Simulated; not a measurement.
Entries from a set of simulations; values are calculated unless marked as measured.

```xyz
6
Lattice="0.000 3.642 3.642 3.642 0.000 3.642 3.642 3.642 0.000" Properties=species:S:1:pos:R:3 pbc="T T T" subject="A hypothetical structure for ZrOs5" method="DFT, PBE, plane-wave PAW, files of the set soft_1, scalar-relativistic, no spin, cell and ions relaxed at zero pressure; PAW set soft_1" program="unnamed code" settings="cutoff 420 eV, 7×7×7 k-mesh, Fermi-Dirac occupations, smearing width 0.05 eV, PAW set soft 1" cost="1 run, 19 s in all on 4 threads of AMD EPYC 7B13 (Zen 3), shared host (the runs of this entry)" notes="Spin-orbit coupling is left out, which can matter for elements this heavy. The runs have no spin, and magnetism wasn’t tested." space_group_relaxed="F-43m" conventional_cell="a = 7.284, b = 7.284, c = 7.284 Å; α = 90.0°, β = 90.0°, γ = 90.0°" volume_per_atom="16.10 Å³ (guess 15.59)"
Os    2.738    2.738    4.546
Os    2.738    4.546    2.738
Os    4.546    4.546    4.546
Os    4.546    2.738    2.738
Os    1.821    1.821    1.821
Zr    0.000    0.000    0.000
```

[Logs are printed without paths, hosts, clocks, repeated set-up lines and the standing remarks that a program may print on its own settings, such as how far it seeks lower states.]

[Hosts, paths, dates, database ids (printed as entryN), source tags and the programs' standing remarks are cut or masked in the printed files.]
